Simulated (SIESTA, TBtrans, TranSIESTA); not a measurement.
# Transport through Au(111) with the stacking steps - - -

A study of how the conductance of Au(111) with the stacking steps - - - changes with the level of theory. The current runs along the third cell vector; the first and last atoms are layers of the leads.

Main program and level: SIESTA 5.4.2, TranSIESTA 5.4.2 and TBtrans 5.4.2; PBE, numerical atomic orbitals (DZP), PseudoDojo norm-conserving files converted to PSML; other levels are named step by step, in the first sound run; inputs show where later runs differ.

**1. The starting structure**

The cell holds 15 atoms: 15 Au. Its edges and angles: a = 2.949 Å, b = 2.949 Å, c = 36.113 Å, α = 90.0°, β = 90.0°, γ = 60.0°. Regions: left electrode layer, 3 atoms (3 Au); scattering region, 9 atoms (9 Au); right electrode layer, 3 atoms (3 Au). The structure's axis is c.

As a file:

```
Au
1.0
     2.94864    0.00000    0.00000
     1.47432    2.55359    0.00000
     0.00000    0.00000   36.11326
Au
15
Direct
  0.00000 0.00000 0.03333
  0.33333 0.33333 0.10000
  0.66667 0.66667 0.16667
  0.00000 0.00000 0.23333
  0.33333 0.33333 0.30000
  0.66667 0.66667 0.36667
  0.33333 0.33333 0.43333
  0.00000 0.00000 0.50000
  0.66667 0.66667 0.56667
  0.00000 0.00000 0.63333
  0.33333 0.33333 0.70000
  0.66667 0.66667 0.76667
  0.00000 0.00000 0.83333
  0.33333 0.33333 0.90000
  0.66667 0.66667 0.96667
```

**2. One principal layer of the lead**

The half-infinite leads enter through self-energies, which come from the Hamiltonian of one bulk principal layer. This run also gives the lead's Fermi level, to which the junction is matched.

ELEC.fdf reads:

```
SystemLabel ELEC
NumberOfAtoms 3
NumberOfSpecies 1
%block ChemicalSpeciesLabel
  1 79 Au
%endblock ChemicalSpeciesLabel
LatticeConstant 1.0 Ang
%block LatticeVectors
  2.948635 0.000000 0.000000
  1.474318 2.553593 0.000000
  0.000000 0.000000 7.222652
%endblock LatticeVectors
AtomicCoordinatesFormat Ang
%block AtomicCoordinatesAndAtomicSpecies
  0.000000 0.000000 1.203775 1
  1.474318 0.851198 3.611326 1
  2.948635 1.702395 6.018877 1
%endblock AtomicCoordinatesAndAtomicSpecies
XC.Functional GGA
XC.Authors PBE
PAO.BasisSize DZP
PAO.EnergyShift 0.01 Ry
PAO.SplitNorm 0.15
Mesh.Cutoff 300 Ry
ElectronicTemperature 300 K
Spin non-polarized
MaxSCFIterations 200
SCF.MustConverge true
SCF.DM.Tolerance 0.0001
SCF.H.Tolerance 0.001 eV
SCF.Mixer.Method Pulay
SCF.Mixer.Weight 0.05
SCF.Mixer.History 10
WriteMullikenPop 1
%block kgrid.MonkhorstPack
  10 0 0 0.0
  0 10 0 0.0
  0 0 14 0.0
%endblock kgrid.MonkhorstPack
Diag.ParallelOverK true
TS.HS.Save true
TS.DE.Save true
```

Run with:

```
OMP_NUM_THREADS=1 mpirun -n 4 siesta ELEC.fdf > dzp.lead.out
```

Output:

```text
[set-up: chosen lines alone; mixer, timer, moment and ruler lines and repeats of a warning are left out throughout]
                           *  WELCOME TO SIESTA  *
reinit: Reading from file ELEC.fdf
reinit: System Label: ELEC
Semicore shell(s) with  8 electrons included in the valence for Au
%block PAO.Basis                 # Define Basis set
# WARNING: This information might be incomplete!
Au                    5                    # Species label, number of l-shells
 n=5   0   1                         # n, l, Nzeta
   2.437
   1.000
 n=6   0   2                         # n, l, Nzeta
   6.130      4.444
   1.000      1.000
 n=5   1   1                         # n, l, Nzeta
   2.867
   1.000
 n=6   1   1                         # n, l, Nzeta
   6.130
   1.000
 n=5   2   2                         # n, l, Nzeta
   4.668      3.122
   1.000      1.000
%endblock PAO.Basis
siesta: System type = bulk
initatomlists: Number of atoms, orbitals, and projectors:      3    57    75
redata: Spin configuration                          = none
redata: Mesh Cutoff                                 =   300.0000 Ry
redata: Max. number of SCF Iter                     =      200
Total number of electrons:    57.000000
siesta: k-grid: Number of k-points = 760
Attempting to read DM from file... Failed...
InitMesh: MESH = 30 x 30 x 80 = 72000
InitMesh: Mesh cutoff (required, used) =   300.000   339.069 Ry
[...]
iscf     Eharris(eV)        E_KS(eV)     FreeEng(eV)     dDmax    Ef(eV) dHmax(eV)
   scf:    1   -12069.544115   -12084.332703   -12084.337711  1.795386  0.643170 12.004225
   scf:    2   -12088.711014   -12086.561812   -12086.566583  0.102107  0.366677 10.622071
   scf:    3   -12097.850610   -12094.424525   -12094.426389  0.656159 -1.478472  0.139268
   scf:    4   -12094.395032   -12094.412785   -12094.414698  0.021450 -1.556364  0.293186
   scf:    5   -12094.431413   -12094.425797   -12094.427629  0.021847 -1.604208  0.020069
   scf:    6   -12094.425604   -12094.425710   -12094.427544  0.001255 -1.597349  0.022590
   scf:    7   -12094.425961   -12094.425860   -12094.427696  0.001782 -1.590698  0.007348
mix: Pulay -- inversion failed, > SVD [rank/size] 3 / 6
   scf:    8   -12094.425867   -12094.425864   -12094.427700  0.000396 -1.591829  0.000375
   scf:    9   -12094.425864   -12094.425864   -12094.427700  0.000023 -1.591833  0.000225
SCF Convergence by DM+H criterion
max |DM_out - DM_in|         :     0.0000228935
max |H_out - H_in|      (eV) :     0.0002246150
SCF cycle converged after 9 iterations
[...]
siesta: E_KS(eV) =           -12094.4259
[...]
Max    0.007491    constrained
[...]
siesta: Final energy (eV):
siesta:  Band Struct. =   -1877.687338
siesta:       Kinetic =    3465.732818
siesta:       Hartree =    2219.929076
siesta:         Edftu =       0.000000
siesta:       Eso     =       0.000000
siesta:    Ext. field =       0.000000
siesta:         Exch. =   -2001.146018
siesta:         Corr. =    -123.742737
siesta:     Bulk bias =       0.000000
siesta:   Exch.-corr. =   -2124.888755
siesta:  Ion-electron =   -8258.581048
siesta:       Ion-ion =   -7396.617955
siesta:       Ekinion =       0.000000
siesta: D3 dispersion =       0.000000
siesta:         Total =  -12094.425864
siesta:         Fermi =      -1.591833
[...]
WARNING: BASIS_ENTHALPY and BASIS_HARRIS_ENTHALPY files are deprecated. They will be removed in future releases.
[...]
Mulliken Atomic Populations:
Atom #   charge [q] valence [e]  Species
     1    -0.000013   19.000013  Au
     2     0.000027   18.999973  Au
     3    -0.000013   19.000013  Au
--------------------
 Total    -0.000000
[...]
Job completed
Job completed
```

Run time: 7.3 s. Hardware: 4 MPI ranks of Arm Neoverse V1, shared host; peak memory 0.63 GiB.

This step gave:

```
free energy                                    : -12094.4277 eV
Fermi energy                                   : -1.592 eV
orbitals                                       : 57
largest coupling past the next principal layer : 0 eV
```

SIESTA lists orbital radii in bohr. The longest on the lead's atoms, 6.13 bohr, is 3.24 Å, so two such orbitals overlap up to 6.49 Å; the nearest atoms of layers two apart are 9.78 Å apart. The projectors of the pseudopotentials let the Hamiltonian reach a little farther than the overlap.

A principal layer may touch only the next one. The stored Hamiltonian has no element past the next layer.

**3. The junction at zero bias, case PBE, DZP**

This step: PBE, numerical atomic orbitals (DZP), PseudoDojo norm-conserving files converted to PSML; open system by non-equilibrium Green functions (TranSIESTA 5.4.2).

Now the junction itself. A periodic cycle gives a start, then the density is found from Green functions with open boundaries, summed on a complex contour that starts below the deepest valence shell.

DEV.fdf reads:

```
SystemLabel DEV
NumberOfAtoms 15
NumberOfSpecies 1
%block ChemicalSpeciesLabel
  1 79 Au
%endblock ChemicalSpeciesLabel
LatticeConstant 1.0 Ang
%block LatticeVectors
  2.948635 0.000000 0.000000
  1.474318 2.553593 0.000000
  0.000000 0.000000 36.113259
%endblock LatticeVectors
AtomicCoordinatesFormat Ang
%block AtomicCoordinatesAndAtomicSpecies
  0.000000 0.000000 1.203775 1
  1.474318 0.851198 3.611326 1
  2.948635 1.702395 6.018877 1
  0.000000 0.000000 8.426427 1
  1.474318 0.851198 10.833978 1
  2.948635 1.702395 13.241528 1
  1.474318 0.851198 15.649079 1
  0.000000 0.000000 18.056630 1
  2.948635 1.702395 20.464180 1
  0.000000 0.000000 22.871731 1
  1.474318 0.851198 25.279282 1
  2.948635 1.702395 27.686832 1
  0.000000 0.000000 30.094383 1
  1.474318 0.851198 32.501933 1
  2.948635 1.702395 34.909484 1
%endblock AtomicCoordinatesAndAtomicSpecies
XC.Functional GGA
XC.Authors PBE
PAO.BasisSize DZP
PAO.EnergyShift 0.01 Ry
PAO.SplitNorm 0.15
Mesh.Cutoff 300 Ry
ElectronicTemperature 300 K
Spin non-polarized
MaxSCFIterations 200
SCF.MustConverge true
SCF.DM.Tolerance 0.002
SCF.H.Tolerance 0.03 eV
TS.SCF.DM.Tolerance 0.0001
TS.SCF.H.Tolerance 2.205e-04 Ry
SCF.Mixer.Method Pulay
SCF.Mixer.Weight 0.05
SCF.Mixer.History 10
WriteMullikenPop 1
%block kgrid.MonkhorstPack
  10 0 0 0.0
  0 10 0 0.0
  0 0 2 0.0
%endblock kgrid.MonkhorstPack
%block TS.Elecs
  Left
  Right
%endblock TS.Elecs
%block TS.Elec.Left
  HS ELEC.TSHS
  DM-init bulk
  chemical-potential Left
  semi-inf-direction -A3
  electrode-position 1
  bulk true
  Eta 0.0001 eV
  Out-of-core true
  tbt.Out-of-core false
%endblock TS.Elec.Left
%block TS.Elec.Right
  HS ELEC.TSHS
  DM-init bulk
  chemical-potential Right
  semi-inf-direction +A3
  electrode-position end -1
  bulk true
  Eta 0.0001 eV
  Out-of-core true
  tbt.Out-of-core false
%endblock TS.Elec.Right
%block TS.ChemPots
  Left
  Right
%endblock TS.ChemPots
%block TS.ChemPot.Left
  mu V/2
  contour.eq
    begin
      C-Left
      T-Left
    end
%endblock TS.ChemPot.Left
%block TS.Contour.C-Left
  part circle
  from -130.0 eV + V/2 to -10 kT + V/2
  points 40
  method g-legendre
%endblock TS.Contour.C-Left
%block TS.Contour.T-Left
  part tail
  from prev to inf
  points 10
  method g-fermi
%endblock TS.Contour.T-Left
%block TS.ChemPot.Right
  mu -V/2
  contour.eq
    begin
      C-Right
      T-Right
    end
%endblock TS.ChemPot.Right
%block TS.Contour.C-Right
  part circle
  from -130.0 eV - V/2 to -10 kT - V/2
  points 40
  method g-legendre
%endblock TS.Contour.C-Right
%block TS.Contour.T-Right
  part tail
  from prev to inf
  points 10
  method g-fermi
%endblock TS.Contour.T-Right
TS.Elecs.Neglect.Principal true
TS.Contours.Eq.Pole 2.5 eV
%block TS.Contours.nEq
  neq
%endblock TS.Contours.nEq
%block TS.Contour.nEq.neq
  part line
  from -|V|/2 - 5 kT to |V|/2 + 5 kT
  delta 0.02 eV
  method mid-rule
%endblock TS.Contour.nEq.neq
Diag.ParallelOverK true
SaveElectrostaticPotential true
DM.UseSaveDM true
SolutionMethod transiesta
TS.Voltage 0 eV
TS.SCF.dQ.Converge false
TS.Contours.nEq.Eta 0.005 eV
```

Run with:

```
OMP_NUM_THREADS=1 mpirun -n 4 siesta DEV.fdf > dzp.scf0.out
```

Output:

```text
[set-up: chosen lines alone; mixer, timer, moment and ruler lines and repeats of a warning are left out throughout]
                           *  WELCOME TO SIESTA  *
reinit: Reading from file DEV.fdf
reinit: System Label: DEV
Semicore shell(s) with  8 electrons included in the valence for Au
# WARNING: This information might be incomplete!
siesta: System type = bulk
initatomlists: Number of atoms, orbitals, and projectors:     15   285   375
redata: Spin configuration                          = none
redata: Mesh Cutoff                                 =   300.0000 Ry
redata: Max. number of SCF Iter                     =      200
Total number of electrons:   285.000000
siesta: k-grid: Number of k-points = 116
Electrode: Left has very few k-points in the semi-infinite direction, at least 20 is recommended.
ts: Voltage                                         =    0.0000 Volts
ts: Electronic temperature                          =  300.000000 K
ts: Solution method                                 =    BTD
ts:           >> Electrodes <<
ts: >> Left
ts:   Semi-infinite direction for electrode         = negative wrt. E3
ts:   Chemical shift                                =    0.000000 eV
ts:   Electronic temperature                        =  300.000000 K
ts:   Bulk H, S in electrode region                 =    T
ts: >> Right
ts:   Semi-infinite direction for electrode         = positive wrt. E3
ts:   Chemical shift                                =    0.000000 eV
ts:   Electronic temperature                        =  300.000000 K
ts:   Bulk H, S in electrode region                 =    T
ts:            >> Residual contour <<
ts:    Number of poles                              =   16
ts:          >> Equilibrium contour <<
 Left principal cell is perfect!
 Right principal cell is perfect!
Attempting to read DM, EDM from TSDE file... Failed...
Attempting to read DM from file... Failed...
transiesta: Initialization run using siesta
InitMesh: MESH = 30 x 30 x 384 = 345600
InitMesh: Mesh cutoff (required, used) =   300.000   312.486 Ry
[...]
iscf     Eharris(eV)        E_KS(eV)     FreeEng(eV)     dDmax    Ef(eV) dHmax(eV)
   scf:    1   -60347.185394   -60421.486994   -60421.508148  1.841947  0.635990 14.846025
   scf:    2   -60393.477610   -60417.247891   -60417.263183  0.175099  0.422309 85.195828
   scf:    3   -60397.410357   -60407.847434   -60407.861662  0.022371  0.489837103.897197
   scf:    4   -60452.713359   -60461.157873   -60461.169265  0.565539 -1.710626 40.878627
   scf:    5   -60471.886768   -60468.008506   -60468.018821  0.236656 -2.729871 37.271870
   scf:    6   -60471.786961   -60470.077529   -60470.087985  0.023533 -2.689621 25.987533
   scf:    7   -60472.148486   -60472.085756   -60472.097935  0.070086 -2.678581  1.058799
   scf:    8   -60472.089394   -60472.088599   -60472.100767  0.001882 -2.678394  0.593008
   scf:    9   -60471.803877   -60471.994057   -60472.005807  0.020847 -2.696819  5.743808
   scf:   10   -60471.518480   -60471.972334   -60471.984562  0.028849 -2.701800  6.485097
   scf:   11   -60470.615094   -60471.420636   -60471.432531  0.029852 -2.784537 15.006783
   scf:   12   -60471.234941   -60471.977364   -60471.988864  0.051925 -2.810946  6.138201
   scf:   13   -60472.127247   -60472.089893   -60472.101430  0.010673 -2.826451  1.775948
   scf:   14   -60472.102030   -60472.101536   -60472.113137  0.006573 -2.824572  0.182813
   scf:   15   -60472.101556   -60472.101667   -60472.113267  0.001718 -2.826556  0.150217
   scf:   16   -60472.101758   -60472.101778   -60472.113390  0.001281 -2.829397  0.041385
   scf:   17   -60472.101799   -60472.101791   -60472.113397  0.000335 -2.831586  0.055085
   scf:   18   -60472.101816   -60472.101805   -60472.113404  0.000168 -2.833869  0.034388
   scf:   19   -60472.101806   -60472.101806   -60472.113405  0.000077 -2.833423  0.033857
   scf:   20   -60472.101816   -60472.101812   -60472.113409  0.000128 -2.834014  0.004054
SCF Convergence by DM+H criterion
max |DM_out - DM_in|         :     0.0001276505
max |H_out - H_in|      (eV) :     0.0040543222
SCF cycle converged after 20 iterations
[...]
*  WELCOME TO TRANSIESTA  *
[...]
transiesta: Initializing bulk DM in electrodes.
[...]
transiesta: Charge distribution, target =    285.00000
Total charge                  [Q]  :    285.00377
Device                        [D]  :    170.57516
Left                          [E1] :    56.57919
Left                 / device [C1] :     0.42507
Right                         [E2] :    56.57919
Right                / device [C2] :     0.42436
Other                         [O]  :      0.42081
Excess charge                [dQ]  :  3.77238E-03
ts-q:         D        E1        C1        E2        C2         dQ
ts-q:   170.667    56.579     0.436    56.579     0.439  0.121E+00
[...]
iscf     Eharris(eV)        E_KS(eV)     FreeEng(eV)     dDmax    Ef(eV) dHmax(eV)
ts-scf:    1   -67802.765411   -67802.319298   -67802.319298  0.019907 -2.834014  2.636260
ts-q:   170.225    56.579     0.402    56.579     0.399 -0.394E+00
ts-scf:    2   -67791.668673   -67799.903612   -67799.903612  0.060503 -2.834014 15.429071
ts-q:   170.595    56.579     0.422    56.579     0.422  0.183E-01
ts-scf:    3   -67802.932831   -67801.773811   -67801.773811  0.049010 -2.834014  2.280597
ts-q:   170.582    56.579     0.424    56.579     0.426  0.111E-01
ts-scf:    4   -67801.903038   -67801.850577   -67801.850577  0.006676 -2.834014  0.535785
ts-q:   170.581    56.579     0.425    56.579     0.425  0.102E-01
ts-scf:    5   -67801.849761   -67801.851376   -67801.851376  0.001766 -2.834014  0.233800
ts-q:   170.576    56.579     0.424    56.579     0.424  0.261E-02
ts-scf:    6   -67801.762154   -67801.811774   -67801.811774  0.001147 -2.834014  0.066008
ts-q:   170.579    56.579     0.424    56.579     0.423  0.508E-02
ts-scf:    7   -67801.801150   -67801.804995   -67801.804995  0.000836 -2.834014  0.084668
ts-q:   170.575    56.579     0.423    56.579     0.423  0.240E-03
ts-scf:    8   -67801.760788   -67801.786139   -67801.786139  0.000722 -2.834014  0.132647
ts-q:   170.576    56.579     0.423    56.579     0.423  0.150E-02
ts-scf:    9   -67801.793110   -67801.788821   -67801.788821  0.000203 -2.834014  0.075822
ts-q:   170.577    56.579     0.423    56.579     0.423  0.278E-02
ts-scf:   10   -67801.790957   -67801.789086   -67801.789086  0.000294 -2.834014  0.017722
ts-q:   170.581    56.579     0.423    56.579     0.423  0.709E-02
ts-scf:   11   -67801.814581   -67801.799375   -67801.799375  0.000745 -2.834014  0.177530
ts-q:   170.577    56.579     0.423    56.579     0.423  0.235E-02
ts-scf:   12   -67801.764457   -67801.785001   -67801.785001  0.000738 -2.834014  0.044489
ts-q:   170.578    56.579     0.423    56.579     0.423  0.319E-02
ts-scf:   13   -67801.790262   -67801.787104   -67801.787104  0.000146 -2.834014  0.001354
ts-q:   170.578    56.579     0.423    56.579     0.423  0.320E-02
ts-scf:   14   -67801.787326   -67801.787215   -67801.787215  0.000010 -2.834014  0.001337
SCF Convergence by DM+H criterion
max |DM_out - DM_in|         :     0.0000095985
max |H_out - H_in|      (eV) :     0.0013374538
     Q(TS) - Q(dev)          :     0.0031958855
SCF cycle converged after 14 iterations
[...]
siesta: E_KS(eV) =           -60472.1584
[...]
Max    0.048450    constrained
[...]
Max    0.048450    constrained
[...]
transiesta: Charge distribution, target =    285.00000
Total charge                  [Q]  :    285.00320
Device                        [D]  :    170.57782
Left                          [E1] :    56.57919
Left                 / device [C1] :     0.42323
Right                         [E2] :    56.57919
Right                / device [C2] :     0.42296
Other                         [O]  :      0.42081
Excess charge                [dQ]  :  3.19589E-03
[...]
siesta: Final energy (eV):
siesta:  Band Struct. =   -9744.631869
siesta:       Kinetic =   17328.829939
siesta:       Hartree =   10743.735786
siesta:         Edftu =       0.000000
siesta:       Eso     =       0.000000
siesta:    Ext. field =       0.000000
siesta:         Exch. =  -10005.796389
siesta:         Corr. =    -618.717652
siesta:     Bulk bias =       0.000000
siesta:   Exch.-corr. =  -10624.514042
siesta:  Ion-electron =  -40937.345904
siesta:       Ion-ion =  -36982.864226
siesta:       Ekinion =       0.000000
siesta: D3 dispersion =       0.000000
siesta:         Total =  -60472.158447
ts:         E-dN  =       0.000000
ts:     Band Stru =   -5844.631827
ts:       Kinetic =   10403.800340
ts:      Ion-elec =  -41341.945073
ts:         Total =  -67801.787215
siesta:         Fermi =      -2.834014
siesta: Atomic forces (eV/Ang):
siesta:      1    0.000000    0.000000    0.008660
siesta:      2   -0.000000   -0.000001    0.003082
siesta:      3    0.000001    0.000001    0.017619
siesta:      4    0.000000    0.000000   -0.005484
siesta:      5   -0.000001   -0.000001   -0.048450
siesta:      6   -0.000003   -0.000001    0.013079
siesta:      7   -0.000001   -0.000001    0.028652
siesta:      8    0.000000    0.000000   -0.041137
siesta:      9    0.000004    0.000002    0.008525
siesta:     10    0.000000    0.000000    0.031192
siesta:     11   -0.000001   -0.000001    0.009628
siesta:     12    0.000000    0.000000    0.014531
siesta:     13    0.000000    0.000000   -0.029294
siesta:     14   -0.000000   -0.000001   -0.001293
siesta:     15    0.000001    0.000001   -0.008658
siesta: ----------------------------------------
siesta:    Tot    0.000001    0.000001    0.000653
[...]
WARNING: BASIS_ENTHALPY and BASIS_HARRIS_ENTHALPY files are deprecated. They will be removed in future releases.
[...]
Mulliken Atomic Populations:
Atom #   charge [q] valence [e]  Species
     1    -0.000013   19.000013  Au
     2     0.000000   19.000000  Au
     3    -0.001196   19.001196  Au
     4     0.000228   18.999772  Au
     5     0.006075   18.993925  Au
     6    -0.012654   19.012654  Au
     7     0.006128   18.993872  Au
     8     0.005844   18.994156  Au
     9    -0.012429   19.012429  Au
    10     0.006076   18.993924  Au
    11    -0.000433   19.000433  Au
    12     0.000252   18.999748  Au
    13    -0.001068   19.001068  Au
    14     0.000008   18.999992  Au
    15    -0.000013   19.000013  Au
--------------------
 Total    -0.003196
[...]
Job completed
Job completed
```

Run time: 2 min. Hardware: 4 MPI ranks; peak memory 0.82 GiB.

This step gave:

| Item | Value |
| --- | --- |
| orbitals | 285 |
| excess charge of the open region | 0.0032 e |

The open region is not held to a fixed charge; it ends 0.0032 electron over neutrality, which is small.

[end of part 1 of 4]

[Logs are printed without paths, hosts, clocks, repeated set-up lines and the standing remarks that a program may print on its own settings, such as how far it seeks lower states.]

[Hosts, paths, dates, database ids (printed as entryN), source tags and the programs' standing remarks are cut or masked in the printed files.]

[The hand estimate by Mott's formula is printed only where it lies within 25 % of the full integral.]
